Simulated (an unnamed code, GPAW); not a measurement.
# In2S2 monolayer: converging a work function, part 2 of 2

Aim: the settings at which the work function of In2S2 monolayer stops moving. Where a layer proves gapped, the work function hangs on where the smearing puts the Fermi level, and the band edges take its place.

GPAW 26.7.0 and the unnamed code; unnamed-code plane waves; layer without images along its normal, relaxation of atoms and in-plane cell (the session's first sound run).

So far, upper work function (eV): step 3 (the slab's potential) 5.45; step 6 (cutoff 700 eV) 5.45; step 9 (k mesh 14×14) 5.43.

### Step 10. Scheme Marzari-Vanderbilt, smearing 0.2

Smearing changes the occupations near the Fermi level, and with them the level itself. Smearing helps the SCF of a metal converge, but it blurs occupations at band edges near the Fermi level.

The input, run.py:

```python
import json
import numpy as np
from ase import Atoms
from gpaw import GPAW, PW

slab = Atoms(
    ['S', 'In', 'In', 'S'],
    positions=[
        [-0.00000, 2.26453, 7.00000],
        [0.00000, -0.00000, 8.17573],
        [0.00000, -0.00000, 11.00250],
        [-0.00000, 2.26453, 12.17824]],
    cell=[[3.92228, 0.0, 0.0], [-1.96114, 3.39679, 0.0], [0.0, 0.0, 19.1782]],
    pbc=[True, True, False])

slab.calc = GPAW(mode=PW(400), xc='PBE', kpts={'size': (9, 9, 1), 'gamma': True},
                 occupations={'name': 'marzari-vanderbilt', 'width': 0.2}, nbands='140%',
                 convergence={'density': 1e-05}, maxiter=200,
                 poissonsolver={'dipolelayer': 'xy'},
                 symmetry={'tolerance': 1e-3}, txt='slab.txt')
result = {}
energy = slab.get_potential_energy()
fermi = slab.calc.get_fermi_level()
v = slab.calc.get_electrostatic_potential().mean((0, 1)) - fermi
n = slab.calc.get_pseudo_density().mean((0, 1))
L = slab.cell[2, 2]
z = np.arange(len(v)) * L / len(v)
low, high = slab.positions[:, 2].min(), slab.positions[:, 2].max()
below, above = np.interp([low - 4.8, high + 4.8], z, v)
slopes = [np.interp(x, z, np.gradient(v, z)) for x in (low - 4.8, high + 4.8)]
eps = np.array([[slab.calc.get_eigenvalues(k, s) for k in range(len(slab.calc.get_ibz_k_points()))]
                for s in range(slab.calc.get_number_of_spins())]) - fermi
top, bottom = eps[eps < 0].max(), eps[eps > 0].min()
dipole = slab.get_dipole_moment()[2]
print(f'energy {energy:.4f} eV, Fermi level {fermi:.4f} eV, dipole {dipole:.5f} e A')
print(f'potential 4.8 A off the faces, from the Fermi level: lower {below:.4f} eV, upper {above:.4f} eV')
print(f'slope of the potential there: lower {slopes[0]:.5f}, upper {slopes[1]:.5f} eV/A')
print(f'nearest levels on the mesh: {top:.4f} and {bottom:.4f} eV')
print('magnetic moment', round(slab.get_magnetic_moment(), 3))
result.update(energy=energy, fermi=fermi, dipole=dipole, below=below, above=above, slopes=slopes, edges=[top, bottom],
              z=z.tolist(), v=v.tolist(), n=n.tolist(), positions=slab.positions.tolist(),
              forces=slab.get_forces(apply_constraint=False).tolist(), moments=slab.get_magnetic_moments().tolist())
json.dump(result, open('result.json', 'w'))
```

The run is started by

```sh
OMP_NUM_THREADS=1 OPENBLAS_NUM_THREADS=2 python run.py
```

Numbers from this step:

* levels nearest the Fermi level on the mesh: -0.1389, 1.504 eV from the Fermi level
* upper work function: 6.198 eV
* lower work function: 6.204 eV

The highest filled level lies 0.139 eV under the Fermi level, so the ionisation energy from the upper face is 6.198 + 0.139 = 6.337 eV, against 6.343 eV in the base run.

### Step 11. All levels side by side

Results by setting:

```csv
no.,run,upper work function (eV),lower work function (eV)
1,pw,5.453,5.459
2,cutoff 700,5.449,5.455
3,k mesh 14×14,5.432,5.438
4,"scheme Marzari-Vanderbilt, smearing 0.2",6.198,6.204
```

### Step 12. Without the dipole layer

The dipole layer is taken out and the cell repeats along the normal.

run.py, as its differences from that of step 10:

```diff
@@ -13,8 +13,7 @@
     cell=[[3.92228, 0.0, 0.0], [-1.96114, 3.39679, 0.0], [0.0, 0.0, 19.1782]],
-    pbc=[True, True, False])
+    pbc=[True, True, True])
 
 slab.calc = GPAW(mode=PW(400), xc='PBE', kpts={'size': (9, 9, 1), 'gamma': True},
-                 occupations={'name': 'marzari-vanderbilt', 'width': 0.2}, nbands='140%',
+                 occupations={'name': 'fermi-dirac', 'width': 0.05}, nbands='140%',
                  convergence={'density': 1e-05}, maxiter=200,
-                 poissonsolver={'dipolelayer': 'xy'},
                  symmetry={'tolerance': 1e-3}, txt='slab.txt')
```

The run finished with changed settings (dipole = false and pbc_z = true); it serves as a test.

The two runs compared:

```csv
quantity,this run,sound run,difference
upper work function (eV),5.4551,5.4527,0.00240
lower work function (eV),5.4565,5.4589,-0.00240
upper ionisation energy (eV),6.3449,6.3425,0.00240
```

### Step 13. Side by side

Results are gathered.

This step: comparison of work functions, dipole (GPAW 26.7.0).

Ladder, by row:

```csv
step,code,"work function, upper (eV)","work function, lower (eV)",dipole (e Å)
pw,GPAW,5.453,5.459,5.24e-4
ecut200,GPAW,5.473,5.479,5.24e-4
ecut300,GPAW,5.456,5.462,5.23e-4
ecut700,GPAW,5.449,5.455,5.23e-4
k3,GPAW,5.506,5.513,5.23e-4
k5,GPAW,5.475,5.481,5.23e-4
k14,GPAW,5.432,5.438,5.24e-4
smear,GPAW,6.198,6.204,5.24e-4
nodip,GPAW,5.455,5.457,5.24e-4
```

### Step 14. A changed run

One more run, with changed settings.

This step: GPAW, PAW setups; slab in vacuum (GPAW 26.7.0).

run.py, as its differences from that of step 12:

```diff
@@ -13,7 +13,8 @@
     cell=[[3.92228, 0.0, 0.0], [-1.96114, 3.39679, 0.0], [0.0, 0.0, 19.1782]],
-    pbc=[True, True, True])
+    pbc=[True, True, False])
 
-slab.calc = GPAW(mode=PW(400), xc='PBE', kpts={'size': (9, 9, 1), 'gamma': True},
+slab.calc = GPAW(mode=PW(400), xc='pbe96', kpts={'size': (9, 9, 1), 'gamma': True},
                  occupations={'name': 'fermi-dirac', 'width': 0.05}, nbands='140%',
-                 convergence={'density': 1e-05}, maxiter=200,
+                 convergence={'density': 1e-05}, maxiter=50,
+                 poissonsolver={'dipolelayer': 'xy'},
                  symmetry={'tolerance': 1e-3}, txt='slab.txt')
```

The job ended.

The program refused the input before any cycle.

The program's message: “NameError: Unknown functional: pbe96.”

The change that led to it: xc = "pbe96".

### Step 15. Results

```yaml
work_function_upper_and_lower_face_fermi_level_placed_in_the_gap_by_the_smearing: 5.453 and 5.459 eV
ionisation_energy_from_the_upper_face_highest_filled_level_on_the_mesh: 6.34 eV
electron_affinity_from_the_upper_face_lowest_empty_kohn_sham_level_on_the_mesh: 4.70 eV
dipole_along_the_normal: 5.2e-4 e Å
```

**Reading.** With plane waves and PBE the ionisation energy from the upper face is 6.34 eV and the Kohn-Sham electron affinity 4.70 eV. The levels nearest the Fermi level on the mesh lie 1.64 eV apart, so the slab is gapped there: the smearing puts the Fermi level inside the gap, and from either face the ionisation energy is the work function plus 0.89 eV. Both are Kohn-Sham levels on the mesh, and semilocal gaps are too small, so the affinity tends to come out too large and the ionisation energy too small. Work functions of a gapped slab move with the place of the Fermi level in the gap; over the runs without a planted fault the highest filled level on the mesh lies 6.34 (smear) to 6.37 eV (k3) under the upper vacuum level. The small printed dipole stands for a step of -7.1 meV from the lower to the upper face, and the probes find -6.2 meV; values this small are near the numerical noise of both. The layer's cell and atoms come from the relaxation; spin-orbit coupling and temperature are left out.

[Logs are printed without paths, hosts, clocks, repeated set-up lines and the standing remarks that a program may print on its own settings, such as how far it seeks lower states.]

[Hosts, paths, dates, database ids (printed as entryN), source tags and the programs' standing remarks are cut or masked in the printed files.]
